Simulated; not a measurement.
# Quasiparticle gap of TeMoS (2H monolayer (Janus))

Wanted: the gap of TeMoS (2H monolayer (Janus)) with a many-body correction, and the time that it takes.

Calculated with an electronic-structure code; PBE, then G0W0 on it, plane waves, PAW.

## (1) The structure

The cell holds 3 atoms: 1 Mo, 1 S and 1 Te. Its edges and angles: a = 3.367 Å, b = 3.367 Å, c = 30.000 Å, α = 90.0°, β = 90.0°, γ = 120.0°. Vacuum lies along c.

As a file:

```cif
data_structure
_symmetry_space_group_name_H-M 'P 1'
_symmetry_Int_Tables_number 1
_cell_length_a 3.3672
_cell_length_b 3.3672
_cell_length_c 30.0000
_cell_angle_alpha 90.000
_cell_angle_beta 90.000
_cell_angle_gamma 120.000
_cell_volume 294.57
loop_
_atom_site_label
_atom_site_type_symbol
_atom_site_fract_x
_atom_site_fract_y
_atom_site_fract_z
_atom_site_occupancy
Mo1 Mo 0.33333 0.66667 0.50720 1
S2 S 0.66667 0.33333 0.55625 1
Te3 Te 0.66667 0.33333 0.44375 1
```

The structure was relaxed with PBE. The runs that relaxed it are not among those shown. Spin-orbit coupling is left out unless a step names it. The default PAW set here is soft_2. Its files were made with PBE. The Coulomb interaction is cut off across the vacuum.

## (2) The PBE band structure

Levels along a band path and on the mesh show where this functional puts the band edges.

This step: DFT, PBE, plane waves, PAW.

File input.yaml:

```yaml
crystal:
  lattice:
    - [3.3671754282, 0.0, 0.0]
    - [-1.6835877141, 2.9160594598, 0.0]
    - [0.0, 0.0, 30.0]
  atoms:
    - { symbol: Mo, position: [0.3333333333, 0.6666666667, 0.5072013274] }
    - { symbol: S, position: [0.6666666667, 0.3333333333, 0.5562519844] }
    - { symbol: Te, position: [0.6666666667, 0.3333333333, 0.4437480156] }
  periodic: [true, true, false]
kpoints:
  mp_grid: { grid: [6, 6, 1] }
  band_path:
    path:
      - [0, 0, 0]
      - [0.5, 0, 0]
      - [0.3333333333333, 0.3333333333333, 0]
      - [0, 0, 0]
    npoints: 10
hamiltonian:
  xc: pbe
scf:
  occupations: { method: fermi_dirac, width: 0.02 }
  n_extra_bands: 5
output:
  eigenvalues: true
  write_density: true
  write_potential: true
  elf: true
  volumetric_format: npy
```

The run is started by

```sh
$ dft run input.yaml --threads 3 --pin off --max-ram 92160MiB --backend cuda --events-out ev --progress --plain --runs-dir out --devices 1 --max-vram 13GiB
```

Numbers of over 12 decimals in the logs are rounded to 6 here.

What it wrote:

```text
scf.n_extra_bands = 5 over 18 filled bands (N_el = 36.0): the run solves 23 bands
GPUs: using 1 of 1 available (devices: 1).
Engine: dft, x86_64-unknown-linux-gnu
Pseudopotentials: kind: paw
Pseudopotential: Mo, paw, valence charge 14, recommended cutoff 420 eV (normal), Mo.paw
Pseudopotential: S, paw, valence charge 6, recommended cutoff 420 eV (normal), S.paw
Pseudopotential: Te, paw, valence charge 16, recommended cutoff 420 eV (normal), Te.paw
Functional definition: PBE
  parameter kappa = 0.804
  parameter beta = 0.066725
  exchange = pbe_x(kappa = kappa, mu = beta*pi^2/3)
  correlation = pbe_c(beta = beta)
device memory: the entry about to start is reckoned to put 3.7 GiB on a device that reports 27.6 GiB free (of which the cap on the GPU budget leaves the run 13.0 GiB)
GPU FFT provider: cuFFT
GPU libraries: cuBLAS 13.8.2, cuFFT 12.4.0, cuSOLVER 12.3.4
Crystal: 3 atoms, lattice volume = 294.567 Å³
Basis set: ecut = 420 eV, 5825 PW (Γ)
Bands: 23, of which v1, the nominal top of the filled ones, is band 18 counted from 1 (17 counted from 0)
Symmetry: 6 space group operations
Space group: P3m1 (ITA 156), of the structure as read, at distance tolerance 6.7e-5 Å
k-points: 7 of 36 (time reversal used)
Non-local potential: Mo, projectors of the file, l = 0: 3, l = 1: 2, l = 2: 2, l = 3: 1
Non-local potential: S, projectors of the file, l = 0: 2, l = 1: 2, l = 2: 2
Non-local potential: Te, projectors of the file, l = 0: 2, l = 1: 2, l = 2: 2, l = 3: 2
PAW form: soft (Blöchl's): semilocal exchange-correlation on the pseudo side does not see the compensation charge
PAW one-centre angular grid: Mo, 590 points (default); XC on 64 Gauss nodes
PAW one-centre angular grid: S, 110 points (default); XC on 64 Gauss nodes
PAW one-centre angular grid: Te, 590 points (default); XC on 64 Gauss nodes
Initial density: superposition of atomic densities (neutral atoms: chi_scale 0, normalization atom), corrected by the library's trained network
Initial wavefunctions: pseudopotential atomic-orbital guess
GPU buffer pool allocated for 124416 grid points (all kernels)
GPU transforms: local potential and band sums: pruned to the plane-wave sphere, on 24×24×216
Functional: x = pbe(κ = 0.804, μ = 0.219515), c = pbe(β = 0.066725)
SCF iter   1: F=—  HF=-12839.562448 eV  |F-HF|=—  |Δ(HF+E_count)|=         —  Δρ=2.62e-3  dr2=2.61e-2  ethr=1.77e-3  ⟨swp⟩=16.1  Hψ=1418  notcnv=0
preconditioner: auto → Resta (q_TF=auto, 1.922 Å⁻¹)  ε∞=2.4  [insulator: Δε(μ)=0.997 eV  Ē_g=7.842 eV  σ=0.020 eV  W_gap=1.00  n_scr=18 (ndim 8)  ℏωp=9.2 eV  f_vac=0.755  D(μ)=0.00/eV (n_scr^D=0)  ε∞_Penn≈2.4  vacuum switching on, ρ_ref=4.5e-3 e/Å³]
SCF iter   2: F=—  HF=-12839.571201 eV  |F-HF|=—  |Δ(HF+E_count)|=   8.75e-3  Δρ=1.80e-3  dr2=6.95e-2  ethr=7.24e-5  ⟨swp⟩=4.3  Hψ=411  notcnv=0  defer=6
SCF iter   3: F=—  HF=-12839.567521 eV  |F-HF|=—  |Δ(HF+E_count)|=   3.68e-3  Δρ=1.13e-3  dr2=9.11e-3  ethr=7.24e-5  ⟨swp⟩=3.6  Hψ=256  notcnv=0  defer=6
SCF iter   4: F=—  HF=-12839.568426 eV  |F-HF|=—  |Δ(HF+E_count)|=   9.05e-4  Δρ=4.21e-4  dr2=1.10e-3  ethr=2.53e-5  ⟨swp⟩=2.3  Hψ=214  notcnv=0  defer=6
SCF iter   5: F=—  HF=-12839.568631 eV  |F-HF|=—  |Δ(HF+E_count)|=   2.05e-4  Δρ=1.85e-4  dr2=1.28e-4  ethr=3.07e-6  ⟨swp⟩=3.1  Hψ=256  notcnv=0  defer=6
SCF iter   6: F=—  HF=-12839.568554 eV  |F-HF|=—  |Δ(HF+E_count)|=   7.67e-5  Δρ=5.01e-5  dr2=6.40e-6  ethr=3.56e-7  ⟨swp⟩=3.7  Hψ=336  notcnv=0  defer=6
SCF iter   7: F=—  HF=-12839.568851 eV  |F-HF|=—  |Δ(HF+E_count)|=   2.97e-4  Δρ=1.15e-5  dr2=3.16e-7  ethr=1.78e-8  ⟨swp⟩=3.6  Hψ=356  notcnv=0  defer=6
SCF iter   8: F=-12839.568852 eV  HF=-12839.568851 eV  |F-HF|=2.35e-7  |Δ(HF+E_count)|=   8.30e-7  Δρ=4.32e-6  dr2=4.87e-8  ethr=2.78e-10  ⟨swp⟩=14.7  Hψ=695  notcnv=0
SCF 1 converged in 8 iterations: F = -12839.568852 eV  dr2 = 4.87e-8
  greatest PAW one-centre occupation: 0.998 electrons in one spin orbital (limit 2), on the Mo atom at site 0 (counted from 0), in its partial waves of l = 0
device memory: the entry about to start is reckoned to put 2.2 GiB on a device that reports 26.0 GiB free (of which the cap on the GPU budget leaves the run 13.0 GiB)
NSCF: frozen V_eff on 31 k-points, pencils in batches of 32, up to order 104
WARN: The output density's exchange-correlation potential varies sharply where the density is thin. Do not read a vacuum level from v_tot or v_xc, or from such a field of the output density. On a cell that repeats whose density bears no net charge and no dipole along the vacuum's axis use v_es (v_loc + v_h of the components); under efield.dipole_correction with no amplitude use v_es + v_field, which holds any externa [...]
SCF converged after 8 iterations
Free energy (F): -12839.568852 eV
Harris-Foulkes:  -12839.568851 eV  (|F-HF|=2.35e-7)
Internal energy: -12839.568852 eV  (E = F + TS)
E sigma→0 (E₀):  -12839.568852 eV
Fermi energy:    -4.619028 eV
--- Per-component energies (eV) ---
  E_band       = -974.186423
  E_kinetic    = 728.695753
  E_local      = -73001.199293  (includes V_loc(G=0)·N_el)
  E_nonlocal   = -138.679098
  E_hartree    = 36193.437296
  E_xc         = -404.999439
  E_vxc        = -420.761292  (∫ρ·V_xc dr)
  E_paw        = -8464.142084  (= ΣΔE_a)
  E_vpaw       = -529.115181  (= ΣTr[D̂ρ^β])
  E_aug_tail   = -0.000132  (compensation charges beyond the density's cutoff)
  E_ewald      = 32247.318145
  E_smearing   = -0.000000  (= −TS)
  E_closure    = -0.000000  (closes the sum)
  Σ components = -12839.568852   (vs F -12839.568852, Δ=0.00e0)
--- Band table (eV; the first three rows and the last of 7) ---
  k-point 0: bands = [... 14 lower, -7.6488, -6.1736, -6.1736, -5.1118, -2.6677 (-2.6677°), -2.6677 (-2.6677°), -1.6363, -1.6363, ... 1 higher]
  k-point 1: bands = [... 14 lower, -7.6481, -6.6582, -6.3892, -5.3687, -3.3032, -2.7959, -2.7011, -1.8571, ... 1 higher]
  k-point 2: bands = [... 14 lower, -8.0101, -7.1366, -6.1221, -6.0631, -3.7975, -3.3845, -2.2432, -1.5469, ... 1 higher]
  k-point 6: bands = [... 14 lower, -8.6000, -8.2791, -7.2278, -5.5128, -4.1123, -3.0355, -2.3794, -1.0898, ... 1 higher]
  ° read free of the cell's end (the report's vacuum.weakly_bound_levels)
```

The job ended after 10 s (1 × NVIDIA H100 80GB HBM3 (shared by 6 runs) with 3 threads of AMD EPYC 7R13 (Zen 3), shared host; peak memory 1 GiB).

Numbers from this step:

```yaml
filled_bands: 18
gap: 0.9996 eV
valence_top_at: Γ
conduction_bottom_at: K
least_direct_gap: 1.401 eV
cell_height: 30.00 Å
thickness_between_outer_atoms: 3.375 Å
ionisation_potential_top_face: 5.848 eV
electron_affinity_top_face: 4.848 eV
```

Over mesh and path the gap is 1.000 eV, from k = Γ to k = (0.333, 0.333, 0.000). The least direct gap found is 1.401 eV, at k = (0.333, 0.333, 0.000). The program's warnings for this run: xc potential rough in thin density.

The electronic bands at the labelled points (eV, zero at the top of the highest nominally filled band):

```tsv
point	band 15	band 16	band 17	band 18	band 19	band 20	band 21	band 22
Γ	-2.54	-1.06	-1.06	0.00	2.44	2.44	3.48	3.48
halfway	-2.74	-1.86	-1.23	-0.67	1.31	2.05	2.53	3.41
M	-3.10	-2.08	-0.80	-0.71	1.53	1.68	3.04	3.66
halfway	-3.22	-2.46	-2.02	-0.44	1.31	2.04	2.72	3.42
K	-3.49	-3.17	-2.12	-0.40	1.00	2.08	2.73	4.02
halfway	-3.07	-1.86	-1.63	-0.54	1.12	1.80	2.33	3.43
Γ	-2.54	-1.06	-1.06	0.00	2.44	2.44	3.48	3.48
```

Valence density in the ca plane at fractional y = 0.333, with atoms of S and Te within 0.2 Å of it. It is the smooth field of the valence electrons, not physical close to the nuclei.

Values in e/Å³, 5 rows by 16 columns, each cell a mean:
```
 0  0  0  0  0  3  1  0  1  1  0  0  0  0  0  0
 0  0  0  0  1 11  2  0  1  1  0  0  0  0  0  0
 0  0  0  0  0  3  1  0  1  1  0  0  0  0  0  0
 0  0  0  0  0  0  0  0  0  0  0  0  0  0  0  0
 0  0  0  0  0  0  0  0  0  0  0  0  0  0  0  0
```
Columns run along c (16.0 Å, from fractional 0.27 to 0.80 of the cell), rows up along a (3.4 Å). Atoms in or near the plane, at fractional coordinates: S at (0.56, 0.67), Te at (0.44, 0.67).

ELF in the ca plane at fractional y = 0.333, with atoms of S and Te within 0.2 Å of it. It is the smooth field of the valence electrons, not physical close to the nuclei.

Values, 5 rows by 16 columns, each cell a mean:
```
0.00 0.00 0.04 0.43 0.72 0.36 0.48 0.26 0.71 0.82 0.58 0.09 0.00 0.00 0.00 0.00
0.00 0.00 0.09 0.62 0.70 0.07 0.35 0.32 0.47 0.67 0.78 0.18 0.01 0.00 0.00 0.00
0.00 0.00 0.04 0.44 0.72 0.35 0.47 0.26 0.71 0.82 0.60 0.09 0.00 0.00 0.00 0.00
0.00 0.00 0.00 0.07 0.31 0.42 0.32 0.24 0.33 0.34 0.10 0.01 0.00 0.00 0.00 0.00
0.00 0.00 0.00 0.06 0.29 0.41 0.31 0.23 0.30 0.31 0.08 0.01 0.00 0.00 0.00 0.00
```
Columns run along c (16.0 Å, from fractional 0.27 to 0.80 of the cell), rows up along a (3.4 Å). Atoms in or near the plane, at fractional coordinates: S at (0.56, 0.67), Te at (0.44, 0.67).

## (3) G0W0 on the 9×9×1 mesh

G0W0 replaces the xc potential by a self-energy built once from the orbitals of the start. Levels are corrected in the window of bands that the input names, at points of the mesh.

This step: G0W0 on PBE, plane waves, PAW.

input.yaml, the sections that differ from step 2:

```yaml
kpoints:
  mp_grid: { grid: [9, 9, 1] }
scf:
  occupations: { method: fixed }
  convergence: { dr2_threshold: 1.0e-10 }
gw:
  n_empty_bands: 771
  ecut_chi: 110.0
  qp_bands: [v2, c2]
  qp_kpoints: band_edges
  screening: { model: contour_deformation }
# crystal, hamiltonian: as in step 2
# output: removed
```

What it wrote:

```text
GPUs: using 1 of 1 available (devices: 1).
[...]
GPU FFT provider: cuFFT
GPU libraries: cuBLAS 13.8.2, cuFFT 12.4.0, cuSOLVER 12.3.4
Crystal: 3 atoms, lattice volume = 294.567 Å³
Basis set: ecut = 420 eV, 5825 PW (Γ)
Bands: 22, of which v1, the nominal top of the filled ones, is band 18 counted from 1 (17 counted from 0)
Symmetry: 6 space group operations
[...]
k-points: 12 of 81 (time reversal used)
[...]
GPU buffer pool allocated for 124416 grid points (all kernels)
[...]
SCF iter   1: F=—  HF=-12839.564201 eV  |F-HF|=—  |Δ(HF+E_count)|=         —  Δρ=2.61e-3  dr2=2.49e-2  ethr=1.77e-3  ⟨swp⟩=7.8  Hψ=1588  notcnv=0  defer=22
[...]
SCF iter  11: F=-12839.569669 eV  HF=-12839.569669 eV  |F-HF|=1.09e-11  |Δ(HF+E_count)|=  8.73e-11  Δρ=5.60e-8  dr2=3.84e-11  ethr=1.00e-12  ⟨swp⟩=11.4  Hψ=1408  notcnv=0
SCF 1 converged in 11 iterations: F = -12839.569669 eV  dr2 = 3.84e-11
[...]
NSCF: frozen V_eff on 12 k-points, pencils in batches of 32, up to order 88
the band table was solved once the SCF had ended and its energy, with any forces and stress, was formed, with the checks that follow a solve (1930 applications of the Hamiltonian). They found nothing against the state; the energy, forces and stress were not computed again (output.eigenvalues in the input reference)
[...]
NSCF: frozen V_eff on 12 k-points
G₀W₀ screening: q 1/12
[... further progress lines ...]
[...]
SCF converged after 11 iterations
Free energy (F): -12839.569669 eV
[...]
Internal energy: -12839.569669 eV  (E = F + TS)
E sigma→0 (E₀):  -12839.569669 eV
Fermi energy:    -5.111168 eV
[...]
--- Band table (eV; the first three rows and the last of 12) ---
  k-point 0: bands = [... 14 lower, -7.6490, -6.1734, -6.1734, -5.1112, -2.6676, -2.6676, -1.6365, -1.6365]
  k-point 1: bands = [... 14 lower, -7.5303, -6.4121, -6.3081, -5.1919, -2.8781, -2.6033, -2.5691, -1.8292]
  k-point 2: bands = [... 14 lower, -7.8138, -6.8856, -6.3871, -5.6418, -3.6994, -2.9348, -2.6829, -1.7606]
  k-point 11: bands = [... 14 lower, -8.6003, -8.2788, -7.2278, -5.5133, -4.1115, -3.0353, -2.3798, -1.0895]
--- G₀W₀: contour deformation, 7 samples at zero and on the imaginary axis and 2 off it, 81 q-points, 771 empty bands' worth ---
  eigenvalues of the whole cell's RPA ε∞ on this k-mesh (on a slab, of 1 + 4πα/V) = 1.1832, 4.7155, 4.7155; static W/v taken at q = 0 is 0.425969
  gw.qp_kpoints: band_edges: 12 of 12 stored k-points solved, in 1 pass; an edge of the gap read off the rows below is read off those points alone
    ik  band        ε_KS         Σx   Σc(E_QP)       V_xc       Z   E_QP_lin       E_QP  E_QP is
     0    17     -6.1734   -19.8360     0.8022   -18.9412  0.6957    -6.2663    -6.2659  root
     0    18     -5.1112   -17.9997     0.6355   -17.1633  0.6963    -5.3131    -5.3120  root
     0    19     -2.6676   -13.8011    -4.1032   -18.3472  0.6868    -2.2159    -2.2247  root
     0    20     -2.6676   -13.8011    -4.1032   -18.3472  0.6868    -2.2159    -2.2247  root
     1    17     -6.3081   -19.6391     0.8930   -18.6317  0.6935    -6.4231    -6.4225  root
     1    18     -5.1919   -18.3125     0.7482   -17.3648  0.6957    -5.3925    -5.3914  root
     1    19     -2.8781   -13.4196    -4.0482   -17.8996  0.6968    -2.4379    -2.4463  root
     1    20     -2.6033   -14.0078    -4.1738   -18.6158  0.6787    -2.1597    -2.1690  root
     2    17     -6.3871   -19.2175     1.0133   -18.0335  0.6933    -6.5592    -6.5579  root
     2    18     -5.6418   -18.4731     1.0018   -17.2686  0.6912    -5.8460    -5.8445  root
     2    19     -3.6994   -13.2314    -3.7311   -17.3697  0.7109    -3.2862    -3.2923  root
     2    20     -2.9348   -14.0032    -3.9733   -18.3655  0.6867    -2.5379    -2.5459  root
     3    17     -6.1223   -18.5231     1.0184   -17.2284  0.7069    -6.4014    -6.3986  root
     3    18     -6.0630   -18.2426     1.1624   -16.8742  0.6834    -6.2709    -6.2690  root
     3    19     -3.7973   -13.7192    -3.9054   -18.0765  0.7004    -3.3376    -3.3455  root
     3    20     -3.3849   -14.8441    -3.9689   -19.2732  0.6911    -2.9156    -2.9246  root
     4    17     -5.9691   -17.7038     1.0556   -16.3987  0.6926    -6.2214    -6.2186  root
     4    18     -5.8617   -17.6925     1.0394   -16.2659  0.7200    -6.2539    -6.2489  root
     4    19     -3.5672   -16.0219    -4.1957   -20.7793  0.6833    -2.9922    -3.0055  root
     4    20     -3.5039   -14.3232    -4.2894   -19.0929  0.6842    -3.0120    -3.0236  root
     5    17     -6.4147   -18.4076     0.9593   -17.2052  0.7009    -6.6602    -6.6577  root
     5    18     -5.4096   -18.6353     0.9144   -17.5206  0.6949    -5.6112    -5.6099  root
     5    19     -3.4864   -13.1371    -3.7315   -17.2534  0.7134    -3.0958    -3.1015  root
     5    20     -2.9197   -13.5348    -4.1999   -18.1984  0.6928    -2.4467    -2.4561  root
     6    17     -6.7490   -17.8275     1.2841   -16.2388  0.6938    -7.0585    -7.0535  root
     6    18     -5.7069   -18.7613     0.9758   -17.5851  0.6947    -5.9086    -5.9073  root
     6    19     -3.9492   -13.5100    -3.6323   -17.5680  0.7099    -3.5174    -3.5235  root
     6    20     -3.3096   -14.4136    -4.1125   -18.9801  0.6902    -2.8459    -2.8556  root
     7    17     -6.8843   -17.6459     1.8044   -15.4477  0.6858    -7.2845    -7.2782  root
     7    18     -5.7078   -18.4478     0.7927   -17.4536  0.6988    -5.9106    -5.9093  root
     7    19     -3.7673   -13.9073    -3.8286   -18.1773  0.6991    -3.3186    -3.3261  root
     7    20     -3.4114   -15.6669    -4.3950   -20.6069  0.6784    -2.8515    -2.8664  root
     8    17     -6.8712   -17.2998     1.7302   -15.1485  0.6907    -7.2986    -7.2923  root
     8    18     -5.5625   -18.0627     0.6444   -17.2025  0.7034    -5.7797    -5.7783  root
     8    19     -3.6885   -15.6013    -4.1450   -20.2788  0.6821    -3.1434    -3.1560  root
     8    20     -3.2160   -15.0883    -4.4178   -20.0096  0.6769    -2.6981    -2.7125  root
     9    17     -6.8030   -18.0007     1.7956   -15.7665  0.6979    -7.2490    -7.2416  root
     9    18     -5.7736   -18.5873     0.7925   -17.6264  0.6939    -5.9430    -5.9420  root
     9    19     -3.9328   -13.6719    -3.6305   -17.7306  0.7063    -3.4982    -3.5045  root
     9    20     -3.3570   -15.7776    -4.5072   -20.8343  0.6740    -2.7909    -2.8074  root
    10    17     -7.0824   -18.3980     1.9917   -15.9879  0.6876    -7.5037    -7.5008  root
    10    18     -5.6225   -18.3464     0.4136   -17.8067  0.6970    -5.7490    -5.7485  root
    10    19     -3.8841   -15.2787    -3.8908   -19.6713  0.6883    -3.3725    -3.3823  root
    10    20     -3.1007   -14.5307    -4.2898   -19.3119  0.6847    -2.5967    -2.6092  root
    11    17     -7.2278   -18.9188     2.0797   -16.4612  0.6879    -7.6131    -7.6056  root
    11    18     -5.5133   -18.3133     0.1500   -18.0757  0.6988    -5.6011    -5.6009  root
    11    19     -4.1115   -15.7072    -3.7430   -19.9678  0.6891    -3.5846    -3.5939  root
    11    20     -3.0353   -13.3605    -4.0949   -17.9333  0.7004    -2.5467    -2.5575  root
```

Elapsed: 5.1 min, on 1 × NVIDIA H100 80GB HBM3 (shared by 6 runs) with 3 threads; peak memory 3.4 GiB; 8.6 min of CPU time.

This step gave:

```
bands summed                                    : 789
plane waves in the screening matrix             : 741
q-points in the mesh                            : 81
G0W0 gap over the corrected points              : 1.718 eV
k of the valence top                            : 0, 0, 0
k of the conduction bottom                      : 0.3333, 0.3333, 0
starting gap on the mesh                        : 0.9997 eV
Z at the valence top                            : 0.6963
Z at the conduction bottom                      : 0.6891
least direct G0W0 gap over the corrected points : 2.007 eV
```

Over all 12 irreducible mesh points the G0W0 gap is 1.718 eV, from k = Γ to k = (0.333, 0.333, 0.000). The PBE gap of this run on the mesh is 1.000 eV. The two states that bound the G0W0 gap lie that far apart at the start, so the correction of the gap is 1.718 − 1.000 = +0.718 eV. The start of this run differs from the step before in mesh (6×6×1 and 9×9×1).

Labels follow the order of the start: v1 is the top filled band, c1 the lowest empty one; levels that stay degenerate share a row, the window can cut a multiplet, doubted levels are not marked in this list, bands outside the window were not corrected, and the list may be a part of the corrected levels. Levels before and after the correction, in eV, zero at the valence-band top of each column:

```tsv
	conduction bottom	valence top
Kohn-Sham	1.00	0.00
G0W0	1.72	0.00
```

```tsv
	level	occupation	energy (eV)
Kohn-Sham	Γ v2	2	-1.062
Kohn-Sham	Γ v1	2	0.000
Kohn-Sham	Γ c1-c2	0	2.444
Kohn-Sham	(0.333 0.333 0) v2	2	-2.117
Kohn-Sham	(0.333 0.333 0) v1	2	-0.402
Kohn-Sham	(0.333 0.333 0) c1	0	1.000
Kohn-Sham	(0.333 0.333 0) c2	0	2.076
G0W0	Γ v2	2	-0.954
G0W0	Γ v1	2	0.000
G0W0	Γ c1-c2	0	3.087
G0W0	(0.333 0.333 0) v2	2	-2.294
G0W0	(0.333 0.333 0) v1	2	-0.289
G0W0	(0.333 0.333 0) c1	0	1.718
G0W0	(0.333 0.333 0) c2	0	2.755
```

The parts of the quasiparticle energy for the two states that bound the G0W0 gap, in eV on the run's own scale (QP = start + Σx + Σc − Vxc, with Σc at the quasiparticle energy):

```tsv
edge	k	band	start	Σx	Σc	Vxc	Z	QP
valence top	Γ	18	−5.111	−18.000	0.635	−17.163	0.696	−5.312
conduction bottom	(0.333, 0.333, 0.000)	19	−4.112	−15.707	−3.743	−19.968	0.689	−3.594
```

(Part 1 of 2 ends here.)

[Paths, hosts, dates, memory and timing lines, banners, echoed tables and standing remarks are left out of the program output.]

[Logs are printed without paths, hosts, clocks, repeated set-up lines and the standing remarks that a program may print on its own settings, such as how far it seeks lower states.]

[Runs of the session that timed out or met a known fault of the program may be left out.]

[Cells called generated may have been cut or substituted from an entry of the Crystallography Open Database or the Materials Project.]

[Hosts, paths, dates, database ids (printed as entryN), source tags and the programs' standing remarks are cut or masked in the printed files.]
